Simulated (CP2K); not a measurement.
**Core excitations of acetylcyclopropane**

Where do the core excitations of acetylcyclopropane lie (C K edge), and which settings decide that?

Program: CP2K 2026.2. Level of theory: linear-response TDDFT with core-valence separation, all-electron GAPW. Results are calculated unless marked as measured.

### Step 1. Starting point

Bond lengths: C1–C2 1.502 Å, C2–O3 1.226 Å, C2–C4 1.492 Å, C4–C5 1.510 Å, C4–C6 1.510 Å, C5–C6 1.502 Å, C1–H7 1.093 Å, C1–H8 1.094 Å, C1–H9 1.093 Å, C4–H10 1.087 Å, C5–H11 1.085 Å, C5–H12 1.084 Å, C6–H13 1.085 Å, C6–H14 1.084 Å. Angles: C1–C2–O3 123.0°, C1–C2–C4 115.5°, O3–C2–C4 121.5°, C2–C1–H7 109.7°, C2–C1–H8 109.6°, C2–C1–H9 109.7°, H7–C1–H8 108.8°, H7–C1–H9 110.1°, H8–C1–H9 108.8°, C2–C4–C5 120.1°, C2–C4–C6 120.1°, C2–C4–H10 114.4°, C5–C4–C6 59.6°, C5–C4–H10 115.9°.

### Step 2. Relaxing the start structure

The start structure is a rough guess, built from the bonding pattern.

run.inp

```
&GLOBAL
  PROJECT mol
  RUN_TYPE GEO_OPT
  PRINT_LEVEL LOW
  PREFERRED_DIAG_LIBRARY SCALAPACK
&END GLOBAL
&MOTION
  &GEO_OPT
    OPTIMIZER BFGS
    MAX_ITER 60
    MAX_FORCE 6.0E-4
    MAX_DR 6.0E-3
    RMS_DR 3.0E-3
  &END GEO_OPT
&END MOTION
&FORCE_EVAL
  &DFT
    BASIS_SET_FILE_NAME BASIS_MOLOPT_UZH
    POTENTIAL_FILE_NAME POTENTIAL_UZH
    CHARGE 0
    &MGRID
      CUTOFF 320
      REL_CUTOFF 40
    &END MGRID
    &SCF
      EPS_SCF 1.0E-6
      MAX_SCF 60
    &END SCF
    &XC
      &XC_FUNCTIONAL PBE
      &END XC_FUNCTIONAL
    &END XC
  &END DFT
  &SUBSYS
    &CELL
      ABC 13 13 13
      PERIODIC XYZ
    &END CELL
    &TOPOLOGY
      &CENTER_COORDINATES
      &END CENTER_COORDINATES
    &END TOPOLOGY
    &COORD
      C     2.166800    0.045200   -0.193300
      C     0.841700   -0.389000    0.363800
      O     0.733500   -1.215300    1.262900
      C    -0.355800    0.254300   -0.250800
      C    -1.565600    0.569000    0.596400
      C    -1.633600   -0.531700   -0.423300
      H     2.214800   -0.193400   -1.258800
      H     2.972900   -0.483200    0.323200
      H     2.296000    1.119900   -0.042000
      H    -0.128100    0.968800   -1.037100
      H    -1.551700    0.284400    1.643500
      H    -2.105800    1.486000    0.393200
      H    -1.665200   -1.553400   -0.059200
      H    -2.219900   -0.361500   -1.318500
    &END COORD
    &KIND C
      BASIS_SET TZV2P-MOLOPT-PBE-GTH-q4
      POTENTIAL GTH-PBE-q4
    &END KIND
    &KIND O
      BASIS_SET TZV2P-MOLOPT-PBE-GTH-q6
      POTENTIAL GTH-PBE-q6
    &END KIND
    &KIND H
      BASIS_SET TZV2P-MOLOPT-PBE-GTH-q1
      POTENTIAL GTH-PBE-q1
    &END KIND
  &END SUBSYS
&END FORCE_EVAL
```

Launch:

```console
$ OMP_NUM_THREADS=2 cp2k.psmp -i run.inp -o run.out
```

Numbers of over 12 decimals in the logs are rounded to 6 here.

The program printed:

```text
 [... set-up and first SCF ...]
    15 DIIS/Diag.  0.28E-06    1.4     0.00000030       -49.1954097049 -1.27E-11
  *** SCF run converged in    15 steps ***
  Electronic density on regular grids:        -33.9999999657        0.0000000343
  Core density on regular grids:               33.9999999977       -0.0000000023
  Total charge density on r-space grids:        0.0000000320
  Total charge density g-space grids:           0.0000000320
  Overlap energy of the core charge distribution:               3.12222e-06
[...]
Total charge density on r-space grids:        0.0000000547
  Total charge density g-space grids:           0.0000000547
  Overlap energy of the core charge distribution:               2.76395e-06
  Self energy of the core charge distribution:               -119.450676
  Core Hamiltonian energy:                                     36.697700
  Hartree energy:                                              48.632475
  Exchange-correlation energy:                                -15.076862
  Total energy:                                               -49.197360
 ENERGY| Total FORCE_EVAL ( QS ) energy [hartree]            -49.197360
```

Wall time 6.1 min (2 threads of Arm Neoverse V1, shared host); peak memory 1.2 GiB; 10 min of CPU time.

The optimisation converged. Bond lengths (Å): C1–C2 1.515, C2–O3 1.231, C2–C4 1.492, C4–C5 1.529, C4–C6 1.528, C5–C6 1.491, C–H 1.088 to 1.101.

### Step 3. C K edge, PBEh(45%), aug-cc-pVDZ

One atom of each bonding pattern is excited: C1 (bonded to C and 3 H), C2 (bonded to 2 C and O), C4 (bonded to 3 C and H) and C5 (bonded to 2 C and 2 H), counted 2 times.

run.inp

```
&GLOBAL
  PROJECT mol
  RUN_TYPE ENERGY
  PRINT_LEVEL LOW
  PREFERRED_DIAG_LIBRARY SCALAPACK
&END GLOBAL
&FORCE_EVAL
  &DFT
    BASIS_SET_FILE_NAME EMSL_BASIS_SETS
    POTENTIAL_FILE_NAME POTENTIAL
    AUTO_BASIS RI_XAS MEDIUM
    CHARGE 0
    &MGRID
      CUTOFF 300
      REL_CUTOFF 50
      NGRIDS 5
    &END MGRID
    &QS
      METHOD GAPW
    &END QS
    &POISSON
      PERIODIC NONE
      PSOLVER WAVELET
    &END POISSON
    &SCF
      SCF_GUESS ATOMIC
      EPS_SCF 1.0E-07
      MAX_SCF 60
    &END SCF
    &XC
      &XC_FUNCTIONAL
        &HYB_GGA_XC_PBEH
          _BETA 0.45
        &END HYB_GGA_XC_PBEH
      &END XC_FUNCTIONAL
      &HF
        FRACTION 0.45
        &MEMORY
          MAX_MEMORY 4800
        &END MEMORY
      &END HF
    &END XC
    &XAS_TDP
      &DONOR_STATES
        DEFINE_EXCITED BY_INDEX
        ATOM_LIST 1 2 4 5
        STATE_TYPES 1s 1s 1s 1s
        N_SEARCH 6
        LOCALIZE
      &END DONOR_STATES
      TAMM_DANCOFF T
      N_EXCITED 30
      GRID C 150 200
      &KERNEL
        RI_REGION 3
        &XC_FUNCTIONAL
          &HYB_GGA_XC_PBEH
            _BETA 0.45
          &END HYB_GGA_XC_PBEH
        &END XC_FUNCTIONAL
        &EXACT_EXCHANGE
          FRACTION 0.45
        &END EXACT_EXCHANGE
      &END KERNEL
    &END XAS_TDP
    &LOCALIZE
    &END LOCALIZE
  &END DFT
  &SUBSYS
    &CELL
      ABC 14 14 14
      PERIODIC NONE
    &END CELL
    &TOPOLOGY
      &CENTER_COORDINATES
      &END CENTER_COORDINATES
    &END TOPOLOGY
    &COORD
      C     2.170660    0.057291   -0.198691
      C     0.816966   -0.364734    0.334170
      O     0.707735   -1.193918    1.237619
      C    -0.376647    0.277236   -0.288601
      C    -1.579499    0.541708    0.616950
      C    -1.653003   -0.556202   -0.389214
      H     2.234726   -0.148542   -1.277797
      H     2.967223   -0.476996    0.329024
      H     2.304683    1.142575   -0.074977
      H    -0.187158    0.996444   -1.084428
      H    -1.442932    0.255867    1.658790
      H    -2.134666    1.460948    0.438792
      H    -1.567098   -1.577238   -0.020790
      H    -2.260988   -0.414437   -1.280846
    &END COORD
    &KIND C
      BASIS_SET aug-cc-pVDZ
      POTENTIAL ALL
    &END KIND
    &KIND O
      BASIS_SET aug-cc-pVDZ
      POTENTIAL ALL
    &END KIND
    &KIND H
      BASIS_SET aug-cc-pVDZ
      POTENTIAL ALL
    &END KIND
  &END SUBSYS
&END FORCE_EVAL
```

The program printed:

```text
[banner, memory and clock lines left out]
 [... set-up lines ...]
 [... banner ...]
 TOTAL NUMBERS AND MAXIMUM NUMBERS
  Total number of            - Atomic kinds:                                   3
                             - Atoms:                                         14
                             - Shell sets:                                    88
                             - Shells:                                        94
                             - Primitive Cartesian functions:                158
                             - Cartesian basis functions:                    222
                             - Spherical basis functions:                    210
  Maximum angular momentum of the orbital basis functions:                     2
 SCF PARAMETERS         Density guess:                                    ATOMIC
                        max_scf:                                              60
                        max_scf_history:                                       0
                        max_diis:                                              4
                        eps_scf:                                        1.00E-07
                        eps_scf_history:                                0.00E+00
                        eps_diis:                                       1.00E-01
                        eps_eigval:                                     1.00E-05
                        level_shift [a.u.]:                             0.000000
                        Mixing method:                           DIRECT_P_MIXING
                        No outer SCF
 Extrapolation method: initial_guess
 Number of electrons:                                                         46
 Number of occupied orbitals:                                                 23
 Number of molecular orbitals:                                                23
 Number of orbital functions:                                                210
 Number of independent orbital functions:                                    210
 SCF WAVEFUNCTION OPTIMIZATION
  Step     Update method      Time    Convergence         Total energy    Change
     1 P_Mix/Diag. 0.40E+00   22.4     1.20460779      -271.9803690959 -2.72E+02
     2 P_Mix/Diag. 0.40E+00    4.7     0.66962010      -271.0611025711  9.19E-01
     3 P_Mix/Diag. 0.40E+00    4.7     0.38758271      -270.6603075462  4.01E-01
     4 P_Mix/Diag. 0.40E+00    4.6     0.22230236      -270.4776426222  1.83E-01
     5 P_Mix/Diag. 0.40E+00    4.6     0.12717164      -270.3894989675  8.81E-02
     6 P_Mix/Diag. 0.40E+00    4.6     0.07225178      -270.3445553008  4.49E-02
     7 DIIS/Diag.  0.27E-02    4.6     0.04864621      -270.3205386243  2.40E-02
     8 DIIS/Diag.  0.81E-03    4.6     0.00197224      -270.2889341021  3.16E-02
     9 DIIS/Diag.  0.14E-02    4.6     0.00390693      -270.2889279079  6.19E-06
    10 DIIS/Diag.  0.23E-03    4.7     0.00026000      -270.2889362205 -8.31E-06
    11 DIIS/Diag.  0.16E-03    4.7     0.00021043      -270.2889363541 -1.34E-07
    12 DIIS/Diag.  0.22E-04    4.5     0.00001208      -270.2889363773 -2.31E-08
    13 DIIS/Diag.  0.20E-04    4.5     0.00000984      -270.2889363775 -2.12E-10
    14 DIIS/Diag.  0.19E-05    4.5     0.00000164      -270.2889363776 -1.40E-10
    15 DIIS/Diag.  0.68E-06    4.6     0.00000148      -270.2889363776 -4.77E-12
    16 DIIS/Diag.  0.14E-06    4.6     0.00000011      -270.2889363776 -6.82E-13
    17 DIIS/Diag.  0.77E-07    4.6     0.00000004      -270.2889363776 -1.14E-13
  *** SCF run converged in    17 steps ***
  Electronic density on regular grids:        -34.7953558998       11.2046441002
  Core density on regular grids:               46.0000000000       -0.0000000000
  Hard and soft densities (Lebedev):         -247.0459034846     -235.8412589094
  Total Rho_soft + Rho1_hard - Rho1_soft      -46.0000004751
  Total charge density (r-space):              -0.0000004751
  Total Rho_soft + Rho0_soft (g-space):        -0.0000005548
  Overlap energy of the core charge distribution:               8.23293e-06
  Self energy of the core charge distribution:               -229.757645
  Core Hamiltonian energy:                                    -39.272451
  Hartree energy:                                              85.130704
  Exchange-correlation energy:                                 -9.205691
  Hartree-Fock Exchange energy:                               -16.631816
  GAPW| Exc from hard and soft atomic rho1:                   -12.560616
  GAPW| local Eh = 1 center integrals:                        -47.991429
  Total energy:                                              -270.288936
  !===========================================================================!
  !                              XAS TDP                                      !
  !    Starting TDDFPT driven X-rays absorption spectroscopy calculations     !
  !===========================================================================!
  # Create and initialize the XAS_TDP environment
 LOCALIZE| The spread relative to a set of orbitals is computed
 LOCALIZE| Orbitals to be localized: Those with index between          1 and        6
 LOCALIZE| Spread defined by the Berry phase operator
 LOCALIZE| Optimal unitary transformation generated by Jacobi algorithm
  XAS_TDP| Reference calculation: Restricted Closed-Shell Kohn-Sham
  XAS_TDP| Tamm-Dancoff Approximation (TDA): On
  XAS_TDP| Transition Dipole Representation: VELOCITY
  XAS_TDP| EPS_PGF_XAS: 1.0E-05 (= EPS_PGF_ORB)
  XAS_TDP| EPS_FILTER: 1.0E-10
  XAS_TDP| Radial Grid(s) Info: Kind,  na,  nr
                                   C, 150, 200
  XAS_TDP| RI Region's Radius:  3.00 Ang
  XAS_TDP| XC Kernel Functional(s) used for the kernel:
 [... set-up lines ...]
  XAS_TDP| Exact Exchange Kernel: Yes
  EXACT_EXCHANGE| Scale: 0.450
  EXACT_EXCHANGE| Potential : Coulomb
  EXACT_EXCHANGE| EPS_SCREENING: 1.0E-08
  XAS_TDP| Overlap matrix occupation:  1.00
  # Localizing core orbitals for better identification
    Spread Functional     sum_in -w_i ln(|z_in|^2)    sum_in w_i(1-|z_in|^2)
                          sum_in w_i(1-|z_in|^2)/n
    Initial Spread (Berry) :                 4.3659863373        4.2589625192
                                             0.7098270865
    Localization by iterative Jacobi rotation
    Localization  for spin   1 converged in      2 iterations
    Spread Functional     sum_in -w_i ln(|z_in|^2)    sum_in w_i(1-|z_in|^2)
                          sum_in w_i(1-|z_in|^2)/n
    Total Spread (Berry) :                   0.5456483301        0.5451663179
                                             0.0908610530
  # Diagonalize localized MOs wrt the KS matrix in the subspace of each excited
    atom for better donor state identification.
  # Assign the relevant subset of the    6  lowest energy MOs to excited atoms
                    Associated    Associated        Distance to   MO spread (Ang^2)
  Spin  MO index    atom index     atom kind    MO center (Ang)   -w_i ln(|z_ij|^2)
     1         2             2             C          8.689E-05           2.755E-02
     1         3             4             C          7.996E-05           2.757E-02
     1         4             5             C          9.680E-05           2.757E-02
     1         6             1             C          2.045E-05           2.757E-02
  # Integrating the xc kernel on the atomic grids ...
      Excited atom, natoms in RI_REGION:
                 1                    8
                 2                   12
                 4                   13
                 5                   10
  # Computing the RI 3-center Coulomb integrals ...
  # Computing the RI 3-center Exchange integrals for batch    1(/   2) of 2 atoms of kind: C
  # Start of calculations for donor state of type 1s for atom   2 of kind C
    The following localized MO(s) have been associated with the donor state(s)
    based on the overlap with the components of a minimal STO basis:
                                             Spin   MO index     overlap(sum)
                                                1          2          0.99169
    The next best overlap for spin 1 is 0.00000 for MO with index    1
    Mulliken population analysis retricted to the associated MO(s) yields:
                                                  Spin  MO index     charge
                                                     1         2      0.992
    Calculations done:
    First singlet XAS excitation energy (eV):                281.978317
  # Start of calculations for donor state of type 1s for atom   4 of kind C
    The following localized MO(s) have been associated with the donor state(s)
    based on the overlap with the components of a minimal STO basis:
                                             Spin   MO index     overlap(sum)
                                                1          3          0.98820
    The next best overlap for spin 1 is 0.00000 for MO with index    1
    Mulliken population analysis retricted to the associated MO(s) yields:
                                                  Spin  MO index     charge
                                                     1         3      0.988
    Calculations done:
    First singlet XAS excitation energy (eV):                283.115818
  # Computing the RI 3-center Exchange integrals for batch    2(/   2) of 2 atoms of kind: C
  # Start of calculations for donor state of type 1s for atom   1 of kind C
    The following localized MO(s) have been associated with the donor state(s)
    based on the overlap with the components of a minimal STO basis:
                                             Spin   MO index     overlap(sum)
                                                1          6          0.99010
    The next best overlap for spin 1 is 0.00000 for MO with index    1
    Mulliken population analysis retricted to the associated MO(s) yields:
                                                  Spin  MO index     charge
                                                     1         6      0.990
    Calculations done:
    First singlet XAS excitation energy (eV):                282.940924
  # Start of calculations for donor state of type 1s for atom   5 of kind C
    The following localized MO(s) have been associated with the donor state(s)
    based on the overlap with the components of a minimal STO basis:
                                             Spin   MO index     overlap(sum)
                                                1          4          0.99164
    The next best overlap for spin 1 is 0.00000 for MO with index    1
    Mulliken population analysis retricted to the associated MO(s) yields:
                                                  Spin  MO index     charge
                                                     1         4      0.991
    Calculations done:
    First singlet XAS excitation energy (eV):                283.352695
  !===========================================================================!
  !     End of TDDFPT driven X-rays absorption spectroscopy calculations      !
  !===========================================================================!
 ENERGY| Total FORCE_EVAL ( QS ) energy [hartree]           -270.288936
```

Wall time 2 min (2 threads); peak memory 2.6 GiB.

210 basis functions. The leading line of an atom is its first one with 35 % of the strongest within 2.5 eV of its lowest line over the strength cut. The first lines with a strength over 0.0015, states within 0.01 eV together:

| atom | energy (eV) | states | strength, one atom |
| --- | --- | --- | --- |
| C1 (bonded to C and 3 H) | 283.85 | 1 | 0.0069 |
|  | 284.61 | 1 | 0.0223 |
|  | 284.81 | 1 | 0.0160 |
|  | 285.27 | 1 | 0.0074 |
|  | 285.53 | 1 | 0.0018 |
|  | 285.67 | 1 | 0.0021 |
|  | 285.90 | 1 | 0.0045 |
| C2 (bonded to 2 C and O) | 281.98 | 1 | 0.0712 |
|  | 288.25 | 1 | 0.0046 |
|  | 288.36 | 1 | 0.0023 |
|  | 289.10 | 1 | 0.0050 |
|  | 289.75 | 1 | 0.0019 |
|  | 289.90 | 1 | 0.0042 |
|  | 290.19 | 1 | 0.0040 |
| C4 (bonded to 3 C and H) | 284.27 | 1 | 0.0125 |
|  | 285.30 | 1 | 0.0017 |
|  | 285.45 | 1 | 0.0045 |
|  | 285.88 | 1 | 0.0427 |
|  | 286.41 | 1 | 0.0060 |
|  | 286.73 | 1 | 0.0089 |
|  | 287.38 | 1 | 0.0024 |
| C5 (bonded to 2 C and 2 H), 2 alike | 283.35 | 1 | 0.0245 |
|  | 284.26 | 1 | 0.0091 |
|  | 284.89 | 1 | 0.0084 |
|  | 285.25 | 1 | 0.0057 |
|  | 286.04 | 1 | 0.0033 |
|  | 286.14 | 1 | 0.0132 |
|  | 286.31 | 1 | 0.0075 |

On this uncorrected scale the thresholds (GW2X ionisation energy less its shift, from the run below) lie at C1 286.0, C2 288.5, C4 286.4 and C5 286.3 eV; lines above them are discretised continuum.

Broadened with Gaussians of full width 0.5 eV, alike atoms added (oscillator strength per eV; rows of zeros left out):

| E (eV) | sum | C1 | C2 | C4 |
| --- | --- | --- | --- | --- |
| 281.50 | 0.011 | 0.000 | 0.011 | 0.000 |
| 281.75 | 0.075 | 0.000 | 0.075 | 0.000 |
| 282.00 | 0.132 | 0.000 | 0.132 | 0.000 |
| 282.25 | 0.059 | 0.000 | 0.059 | 0.000 |
| 282.50 | 0.007 | 0.000 | 0.007 | 0.000 |
| 282.75 | 0.002 | 0.000 | 0.000 | 0.000 |
| 283.00 | 0.025 | 0.000 | 0.000 | 0.001 |
| 283.25 | 0.083 | 0.000 | 0.000 | 0.001 |
| 283.50 | 0.076 | 0.003 | 0.000 | 0.000 |
| 283.75 | 0.031 | 0.012 | 0.000 | 0.001 |
| 284.00 | 0.038 | 0.011 | 0.000 | 0.010 |
| 284.25 | 0.071 | 0.013 | 0.000 | 0.023 |
| 284.50 | 0.084 | 0.047 | 0.000 | 0.013 |
| 284.75 | 0.095 | 0.063 | 0.000 | 0.002 |
| 285.00 | 0.077 | 0.035 | 0.000 | 0.002 |
| 285.25 | 0.060 | 0.020 | 0.000 | 0.010 |
| 285.50 | 0.055 | 0.015 | 0.000 | 0.026 |
| 285.75 | 0.100 | 0.014 | 0.000 | 0.069 |
| 286.00 | 0.152 | 0.016 | 0.000 | 0.072 |
| 286.25 | 0.143 | 0.022 | 0.000 | 0.031 |
| 286.50 | 0.111 | 0.032 | 0.000 | 0.025 |
| 286.75 | 0.083 | 0.030 | 0.000 | 0.022 |
| 287.00 | 0.064 | 0.021 | 0.000 | 0.010 |
| 287.25 | 0.066 | 0.029 | 0.001 | 0.007 |
| 287.50 | 0.076 | 0.033 | 0.003 | 0.010 |
| 287.75 | 0.079 | 0.015 | 0.003 | 0.018 |
| 288.00 | 0.087 | 0.010 | 0.006 | 0.023 |
| 288.25 | 0.100 | 0.023 | 0.013 | 0.022 |
| 288.50 | 0.094 | 0.025 | 0.010 | 0.018 |
| 288.75 | 0.091 | 0.020 | 0.007 | 0.023 |
| 289.00 | 0.096 | 0.011 | 0.011 | 0.024 |
| 289.25 | 0.079 | 0.005 | 0.011 | 0.023 |
| 289.50 | 0.070 | 0.004 | 0.007 | 0.031 |

(Part 1 of 3 ends here.)

[Banner, clock and machine lines of the logs are left out without a mark of their own.]

[Logs are printed without paths, hosts, clocks, repeated set-up lines and the standing remarks that a program may print on its own settings, such as how far it seeks lower states.]

[Hosts, paths, dates, database ids (printed as entryN), source tags and the programs' standing remarks are cut or masked in the printed files.]
